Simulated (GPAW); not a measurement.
# Collinear magnetic orders of 1 ML Cr on Ta(110), 3 substrate layers with GPAW

Aim: find out whether 1 ML Cr on Ta(110), 3 substrate layers carries moments, and which collinear order costs least.

Calculated with GPAW 26.7.0; PBE; plane waves with GPAW's PAW setups, scalar-relativistic.

Report form: the programs' logs are mostly left out.

### Step 1. Starting point

The cell holds 4 atoms: 3 Ta and 1 Cr. Cell: a = 2.860 Å, b = 2.860 Å, c = 20.819 Å, α = 90.0°, β = 90.0°, γ = 109.5°. pseudomorphic film on the substrate's lattice, hard-sphere layer spacings, unrelaxed, 14 A of vacuum. Vacuum lies along c.

### Step 2. Order 1, typed as ferro +

Parallel moments need no larger cell; this start tests for a ferromagnetic state only.

order1.py

```python
import json
import numpy as np
from ase import Atoms
from ase.parallel import paropen, parprint
from gpaw import GPAW

atoms = Atoms(['Ta', 'Ta', 'Ta', 'Cr'],
    cell=[[1.65128, -2.335263, 0.0],
         [1.65128, 2.335263, 0.0],
         [0.0, 0.0, 20.819396]],
    scaled_positions=[[0.0, 0.0, 0.336225],
         [0.5, 0.5, 0.448393],
         [0.0, 0.0, 0.56056],
         [0.5, 0.5, 0.663775]],
    pbc=True,
    magmoms=[0.0, 0.0, 0.0, 2.5])
atoms.calc = GPAW(mode={'name': 'pw', 'ecut': 500},
    xc='PBE',
    kpts={'size': (12, 12, 1), 'gamma': True},
    occupations={'name': 'fermi-dirac', 'width': 0.05},
    convergence={'density': 1e-05, 'energy': 1e-05},
    maxiter=250,
    symmetry={'tolerance': 1e-4},
    txt='order1.txt')
e = atoms.get_potential_energy(force_consistent=True)
res = {'free_energy': e, 'energy_sigma0': atoms.get_potential_energy(), 'fermi_energy': atoms.calc.get_fermi_level()}
res['moments'] = atoms.get_magnetic_moments().tolist()
res['total'] = atoms.get_magnetic_moment()
parprint('site moments (muB):', np.round(res['moments'], 3))
parprint(f"total moment: {res['total']:.3f} muB")
parprint(f'free energy: {e:.6f} eV')
atoms.calc.write('order1.gpw')
with paropen('results.json', 'w') as f:
    json.dump(res, f)
```

Launch:

```console
$ OMP_NUM_THREADS=1 mpirun -n 4 gpaw python order1.py > order1.log
```

The job ended after 4.8 min (4 MPI ranks of Arm Neoverse N1, shared host; peak memory 1.1 GiB; 19 min of CPU time).

Spin moment in the augmentation sphere by atom:

```csv
atom,spin moment in the augmentation sphere (μB)
Ta1,-0.01
Ta2,0.01
Ta3,-0.28
Cr4,2.93
```

This step gave:

| Quantity | Value |
| --- | --- |
| magnetization | 3.121 μB |
| final state | ferromagnetic |

After 41 cycles the largest moment stands at 2.93 μB.

### Step 3. Start 2: antiferro q=(0,1/2,0) +-

Another pattern of signs weighs the neighbour shells otherwise.

This order needs a doubled cell of 8 atoms. Its mesh is chosen so that both cells sample the same points.

order2.py

```python
import json
import numpy as np
from ase import Atoms
from ase.parallel import paropen, parprint
from gpaw import GPAW

atoms = Atoms(['Ta', 'Ta', 'Ta', 'Ta', 'Ta', 'Ta', 'Cr', 'Cr'],
    cell=[[1.65128, -2.335263, 0.0],
         [3.30256, 4.670526, 0.0],
         [0.0, 0.0, 20.819396]],
    scaled_positions=[[0.0, 0.0, 0.336225],
         [0.0, 0.5, 0.336225],
         [0.5, 0.25, 0.448393],
         [0.5, 0.75, 0.448393],
         [0.0, 0.0, 0.56056],
         [0.0, 0.5, 0.56056],
         [0.5, 0.25, 0.663775],
         [0.5, 0.75, 0.663775]],
    pbc=True,
    magmoms=[0.0, 0.0, 0.0, 0.0, 0.0, 0.0, 2.5, -2.5])
atoms.calc = GPAW(mode={'name': 'pw', 'ecut': 500},
    xc='PBE',
    kpts={'size': (12, 6, 1), 'gamma': True},
    occupations={'name': 'fermi-dirac', 'width': 0.05},
    convergence={'density': 1e-05, 'energy': 1e-05},
    maxiter=250,
    symmetry={'tolerance': 1e-4},
    txt='order2.txt')
e = atoms.get_potential_energy(force_consistent=True)
res = {'free_energy': e, 'energy_sigma0': atoms.get_potential_energy(), 'fermi_energy': atoms.calc.get_fermi_level()}
res['moments'] = atoms.get_magnetic_moments().tolist()
res['total'] = atoms.get_magnetic_moment()
parprint('site moments (muB):', np.round(res['moments'], 3))
parprint(f"total moment: {res['total']:.3f} muB")
parprint(f'free energy: {e:.6f} eV')
atoms.calc.write('order2.gpw')
with paropen('results.json', 'w') as f:
    json.dump(res, f)
```

Launch:

```console
$ OMP_NUM_THREADS=1 mpirun -n 4 gpaw python order2.py > order2.log
```

The job ended after 16 min (4 MPI ranks; peak memory 1.9 GiB).

Spin moment in the augmentation sphere by atom:

```csv
atom,spin moment in the augmentation sphere (μB)
Ta1,0.00
Ta2,0.00
Ta3,0.02
Ta4,-0.02
Ta5,0.00
Ta6,0.00
Cr7,2.95
Cr8,-2.95
```

Read from the output:

```yaml
magnetization: 0 μB
final_state: antiferromagnetic
```

It lies 160 meV a seeded atom under the first start, and its largest moment is 2.95 μB against 2.93 μB.

### Step 4. Run 3 (antiferro q=(1/2,1/2,0) +-)

An opposed order shows whether the pairs that it reverses prefer unlike signs.

This order needs a doubled cell of 8 atoms. Its mesh is chosen so that both cells sample the same points.

order3.py

```python
import json
import numpy as np
from ase import Atoms
from ase.parallel import paropen, parprint
from gpaw import GPAW

atoms = Atoms(['Ta', 'Ta', 'Ta', 'Ta', 'Ta', 'Ta', 'Cr', 'Cr'],
    cell=[[3.30256, -4.670526, 0.0],
         [3.30256, 0.0, 0.0],
         [0.0, 0.0, 20.819396]],
    scaled_positions=[[0.0, 0.0, 0.336225],
         [0.5, 0.0, 0.336225],
         [0.0, 0.5, 0.448393],
         [0.5, 0.5, 0.448393],
         [0.0, 0.0, 0.56056],
         [0.5, 0.0, 0.56056],
         [0.0, 0.5, 0.663775],
         [0.5, 0.5, 0.663775]],
    pbc=True,
    magmoms=[0.0, 0.0, 0.0, 0.0, 0.0, 0.0, 2.5, -2.5])
atoms.calc = GPAW(mode={'name': 'pw', 'ecut': 500},
    xc='PBE',
    kpts={'size': (6, 12, 1), 'gamma': True},
    occupations={'name': 'fermi-dirac', 'width': 0.05},
    convergence={'density': 1e-05, 'energy': 1e-05},
    maxiter=250,
    symmetry={'tolerance': 1e-4},
    txt='order3.txt')
e = atoms.get_potential_energy(force_consistent=True)
res = {'free_energy': e, 'energy_sigma0': atoms.get_potential_energy(), 'fermi_energy': atoms.calc.get_fermi_level()}
res['moments'] = atoms.get_magnetic_moments().tolist()
res['total'] = atoms.get_magnetic_moment()
parprint('site moments (muB):', np.round(res['moments'], 3))
parprint(f"total moment: {res['total']:.3f} muB")
parprint(f'free energy: {e:.6f} eV')
atoms.calc.write('order3.gpw')
with paropen('results.json', 'w') as f:
    json.dump(res, f)
```

Launch:

```console
$ OMP_NUM_THREADS=1 mpirun -n 4 gpaw python order3.py > order3.log
```

Wall time 19 min (4 MPI ranks); peak memory 2 GiB; 74 min of CPU time.

Spin moment in the augmentation sphere by atom:

```csv
atom,spin moment in the augmentation sphere (μB)
Ta1,-0.01
Ta2,0.01
Ta3,-0.04
Ta4,0.04
Ta5,-0.15
Ta6,0.15
Cr7,2.86
Cr8,-2.86
```

Numbers from this step:

| Item | Value |
| --- | --- |
| magnetization | 0 μB |
| final state | antiferromagnetic |

It lies 249 meV a seeded atom under the first start, and its largest moment is 2.86 μB against 2.93 μB.

### Step 5. Run 4 (no spin polarisation)

This run holds no moments, which gives a state to set the others against.

nospin.py

```python
import json
import numpy as np
from ase import Atoms
from ase.parallel import paropen, parprint
from gpaw import GPAW

atoms = Atoms(['Ta', 'Ta', 'Ta', 'Cr'],
    cell=[[1.65128, -2.335263, 0.0],
         [1.65128, 2.335263, 0.0],
         [0.0, 0.0, 20.819396]],
    scaled_positions=[[0.0, 0.0, 0.336225],
         [0.5, 0.5, 0.448393],
         [0.0, 0.0, 0.56056],
         [0.5, 0.5, 0.663775]],
    pbc=True)
atoms.calc = GPAW(mode={'name': 'pw', 'ecut': 500},
    xc='PBE',
    kpts={'size': (12, 12, 1), 'gamma': True},
    occupations={'name': 'fermi-dirac', 'width': 0.05},
    convergence={'density': 1e-05, 'energy': 1e-05},
    maxiter=250,
    symmetry={'tolerance': 1e-4},
    txt='nospin.txt')
e = atoms.get_potential_energy(force_consistent=True)
res = {'free_energy': e, 'energy_sigma0': atoms.get_potential_energy(), 'fermi_energy': atoms.calc.get_fermi_level()}
parprint(f'free energy: {e:.6f} eV')
atoms.calc.write('nospin.gpw')
with paropen('results.json', 'w') as f:
    json.dump(res, f)
```

Launch:

```console
$ OMP_NUM_THREADS=1 mpirun -n 4 gpaw python nospin.py > nospin.log
```

It took 79 s on 4 MPI ranks; peak memory 0.9 GiB; 5.3 min of CPU time.

Numbers from this step:

| Quantity | Value |
| --- | --- |
| final state | non-magnetic (no spin polarisation) |

It lies 237 meV a seeded atom over the first start.

### Step 6. Ranking

These are free energies at a smearing of 0.05 eV, so its entropy term is in the differences. They are divided by the number of seeded atoms, so that cells of unlike size compare. Wavevectors q in the names are fractions of the reciprocal vectors of the first run's cell.

Orders:

```csv
start,final state,typed order kept,energy over the lowest (meV a seeded atom),largest site moment (μB),net moment (μB a primitive cell),mesh matched,CPU time (s)
ferro +,ferromagnetic,yes,248.8,2.927,3.121,yes,1158
"antiferro q=(0,1/2,0) +-",antiferromagnetic,yes,88.28,2.949,0,yes,3779
"antiferro q=(1/2,1/2,0) +-",antiferromagnetic,yes,0,2.856,0,yes,4464
no spin polarisation,non-magnetic,-,485.8,0,0,yes,316.6
```

### Step 7. Outcome

```
lowest state found                 : antiferromagnetic (typed antiferro q=(1/2,1/2,0) +-)
largest site moment                : 2.86 μB
next state                         : antiferromagnetic, 88.3 meV a seeded atom higher
energy gained by spin polarisation : 486 meV a seeded atom
```

**Reading.** The lowest state found is antiferromagnetic, reached from the start antiferro q=(1/2,1/2,0) +-, with moments up to 2.86 μB. The next state costs 88 meV a seeded atom. This is the lowest of 4 finished starts, no proof of the ground state.

[Logs and program files are shortened in this print: banners, set-up blocks, solver, clock and traceback lines can be left out without a mark of their own.]

[Logs are printed without paths, hosts, clocks, repeated set-up lines and the standing remarks that a program may print on its own settings, such as how far it seeks lower states.]

[Hosts, paths, dates, database ids (printed as entryN), source tags and the programs' standing remarks are cut or masked in the printed files.]

[Where a cell is said to come from a database of computed structures, the database is the Materials Project.]
